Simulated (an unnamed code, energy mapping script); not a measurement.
# Spin model of MnSb in the NiAs structure from collinear orders, part 2 of 2

Aim: the exchange couplings of MnSb in the NiAs structure from the energies of a few collinear orders, and the ordering temperature that they give.

LDA with U = 5.2 eV on Mn d, ortho-atomic projectors; plane waves, U on orthogonalised atomic orbitals unless named otherwise, collinear spin, no spin–orbit coupling.

So far. Step 8 (Parallel start in cell C (8 atoms)): The run ends ferromagnetic. For each magnetic atom its energy differs from the parallel run of the first cell by -1.01 meV, an error that one common reference would have brought in. Step 9 (Order 6: compensated +−−+, cell C of 8 atoms): The run ends antiferromagnetic, 92.61 meV a magnetic atom above the parallel order of its cell (energies taken at zero occupation width, not the printed F).

## Step 10: Compensated +−+− start in cell C (8 atoms)

This order reverses 0 of the 2 neighbours at 3.12 Å, 4 of the 6 neighbours at 4.28 Å and 8 of the 12 neighbours at 5.30 Å, counted for an average magnetic atom.

Input file input.yaml:

```yaml
crystal:
  lattice:
    - [-4.281413747, 0.0, 0.0]
    - [0.0, 0.0, -6.239429216]
    - [1.0e-09, -7.415626138, 0.0]
  atoms:
    - { symbol: Mn, position: [0.5, 0.0, 0.5], spin: 3.5 }
    - { symbol: Mn, position: [0.0, 0.0, 0.0], spin: -3.5 }
    - { symbol: Mn, position: [0.5, 0.5, 0.5], spin: 3.5 }
    - { symbol: Mn, position: [0.0, 0.5, 0.0], spin: -3.5 }
    - { symbol: Sb, position: [0.500000001, 0.75, 0.166666666] }
    - { symbol: Sb, position: [0.0, 0.75, 0.666666666] }
    - { symbol: Sb, position: [0.0, 0.25, 0.333333334] }
    - { symbol: Sb, position: [0.499999999, 0.25, 0.833333334] }
magnetization:
  spin_polarized: true
kpoints:
  mp_grid: { grid: [9, 6, 5] }
hamiltonian:
  xc: lda
  hubbard:
    sites:
      - { species: Mn, l: d, u_eff: 5.2 }
      - { site: 0, l: d, u_eff: 5.2, starting_ns: [{ spin: up, occupation_matrix: mn1_major }, { spin: down, occupation_matrix: mn1_minor }] }
      - { site: 1, l: d, u_eff: 5.2, starting_ns: [{ spin: up, occupation_matrix: mn1_minor }, { spin: down, occupation_matrix: mn1_major }] }
      - { site: 2, l: d, u_eff: 5.2, starting_ns: [{ spin: up, occupation_matrix: mn2_major }, { spin: down, occupation_matrix: mn2_minor }] }
      - { site: 3, l: d, u_eff: 5.2, starting_ns: [{ spin: up, occupation_matrix: mn2_minor }, { spin: down, occupation_matrix: mn2_major }] }
    projectors: ortho-atomic
    occupation_matrices:
      mn1_major:
        matrix:
          - [0.994, 0.0, 0.0, 0.0, 0.0]
          - [0.0, 0.985, 0.0, 0.0, -0.009]
          - [0.0, 0.0, 0.985, -0.009, 0.0]
          - [0.0, 0.0, -0.009, 0.989, 0.0]
          - [0.0, -0.009, 0.0, 0.0, 0.989]
      mn1_minor:
        matrix:
          - [0.041, 0.0, 0.0, 0.0, 0.0]
          - [0.0, 0.114, 0.0, 0.0, 0.066]
          - [0.0, 0.0, 0.114, 0.066, 0.0]
          - [0.0, 0.0, 0.066, 0.073, 0.0]
          - [0.0, 0.066, 0.0, 0.0, 0.073]
      mn2_major:
        matrix:
          - [0.994, 0.0, 0.0, 0.0, 0.0]
          - [0.0, 0.985, 0.0, 0.0, 0.009]
          - [0.0, 0.0, 0.985, 0.009, 0.0]
          - [0.0, 0.0, 0.009, 0.989, 0.0]
          - [0.0, 0.009, 0.0, 0.0, 0.989]
      mn2_minor:
        matrix:
          - [0.041, 0.0, 0.0, 0.0, 0.0]
          - [0.0, 0.114, 0.0, 0.0, -0.066]
          - [0.0, 0.0, 0.114, -0.066, 0.0]
          - [0.0, 0.0, -0.066, 0.073, 0.0]
          - [0.0, -0.066, 0.0, 0.0, 0.073]
scf:
  occupations: { method: fermi_dirac, width: 0.12 }
output:
  eigenvalues: true
```

Run with:

```sh
dft run input.yaml --threads 4 --pin off --max-ram 8192MiB --backend cpu --events-out ev --progress --plain --runs-dir out
```

It took 27 s on 4 threads of Arm Neoverse V1, shared host; peak memory 1.7 GiB; 1.8 min of CPU time.

The run ends antiferromagnetic, 151.05 meV a magnetic atom above the parallel order of its cell (energies taken at zero occupation width, not the printed F).

## Step 11: Order 8: uncompensated +++−, cell C of 8 atoms

This order reverses 1 of the 2 neighbours at 3.12 Å, 2 of the 6 neighbours at 4.28 Å and 6 of the 12 neighbours at 5.30 Å, counted for an average magnetic atom.

input.yaml, as its differences from that of step 10:

```diff
@@ -7,3 +7,3 @@
     - { symbol: Mn, position: [0.5, 0.0, 0.5], spin: 3.5 }
-    - { symbol: Mn, position: [0.0, 0.0, 0.0], spin: -3.5 }
+    - { symbol: Mn, position: [0.0, 0.0, 0.0], spin: 3.5 }
     - { symbol: Mn, position: [0.5, 0.5, 0.5], spin: 3.5 }
@@ -24,3 +24,3 @@
       - { site: 0, l: d, u_eff: 5.2, starting_ns: [{ spin: up, occupation_matrix: mn1_major }, { spin: down, occupation_matrix: mn1_minor }] }
-      - { site: 1, l: d, u_eff: 5.2, starting_ns: [{ spin: up, occupation_matrix: mn1_minor }, { spin: down, occupation_matrix: mn1_major }] }
+      - { site: 1, l: d, u_eff: 5.2, starting_ns: [{ spin: up, occupation_matrix: mn1_major }, { spin: down, occupation_matrix: mn1_minor }] }
       - { site: 2, l: d, u_eff: 5.2, starting_ns: [{ spin: up, occupation_matrix: mn2_major }, { spin: down, occupation_matrix: mn2_minor }] }
```

The job ended after 76 s (4 threads; peak memory 2.2 GiB).

The run ends ferrimagnetic, 101.44 meV a magnetic atom above the parallel order of its cell (energies taken at zero occupation width, not the printed F).

## Step 12: The fit

Each energy difference is a sum of couplings weighted by the pairs that the order reverses. A few near shells are fitted to the differences by least squares. Energies are those extrapolated to zero occupation width, not the free energies F.

Energies from the parallel order of the same cell:

```
                       order  atoms  energy (meV a magnetic atom)  moments (μB)  moments kept as typed  opposed neighbours at 3.12, 4.28, 5.30 Å
          parallel in cell A      4                          0.00          4.42                    yes                                   0, 0, 0
    compensated +− in cell A      4                        148.40          4.48                    yes                                  2, 0, 12
          parallel in cell B      8                          0.00          4.42                    yes                                   0, 0, 0
  compensated +−+− in cell B      8                        116.90          4.44                    yes                                   1, 4, 6
          parallel in cell C      8                          0.00          4.42                    yes                                   0, 0, 0
  compensated +−−+ in cell C      8                         92.61          4.45                    yes                                   2, 4, 4
  compensated +−+− in cell C      8                        151.05          4.46                    yes                                   0, 4, 8
uncompensated +++− in cell C      8                        101.44  4.42 to 4.50                    yes                                   1, 2, 6
```

Couplings from the energies, with E = −Σ J e·e over ordered pairs:

```csv
pair,distance (Å),neighbours,J (meV)
Mn–Mn,3.12,2,-1.64
Mn–Mn,4.28,6,6.00
Mn–Mn,5.30,12,6.49
Mn–Mn,6.24,2,-1.41
```

These orders cannot tell some unfitted shells from fitted ones: the value at 4.28 Å holds J(4.28) + J(7.42) + 2 J(7.57), the value at 5.30 Å holds J(5.30) + J(8.05) and the value at 6.24 Å holds J(6.24) − 2 J(7.57); other unfitted shells add to the values wholly or in part. No temperature is drawn.

## Step 13: Summary of results

| Item | Value |
| --- | --- |
| lowest order tried | parallel |
| largest fitted value (a combination of shells), Mn–Mn at 5.30 Å | 6.49 meV |

What this shows: Of the orders tried, MnSb in the NiAs structure prefers parallel moments under LDA+U (5.2 eV). The largest fitted value is 6.5 meV, at 5.30 Å. It is a combination of shells that these orders cannot split, so neither its size nor its sign can be laid on that pair alone. The 5 differences hold only 4 independent equations for a pair model, so the fit of 4 couplings has none to spare and its small miss tests the pair form alone. In the fitted orders moments change by up to 1.9 % against the parallel run of the same cell, so their size stays put. Every order is gapless on its mesh at this level. In a metal exchange reaches farther, and a short model of fixed moments is less apt. With a near shell that the orders cannot separate, no temperature is given. The cell was built from a prototype and relaxed; a distortion that needs a larger cell, or another structure that the compound may prefer, is not captured.

[Logs and program files are shortened in this print: banners, set-up blocks, solver, clock and traceback lines can be left out without a mark of their own.]

[Logs are printed without paths, hosts, clocks, repeated set-up lines and the standing remarks that a program may print on its own settings, such as how far it seeks lower states.]

[Hosts, paths, dates, database ids (printed as entryN), source tags and the programs' standing remarks are cut or masked in the printed files.]

[Where a cell is said to come from a database of computed structures, the database is the Materials Project.]
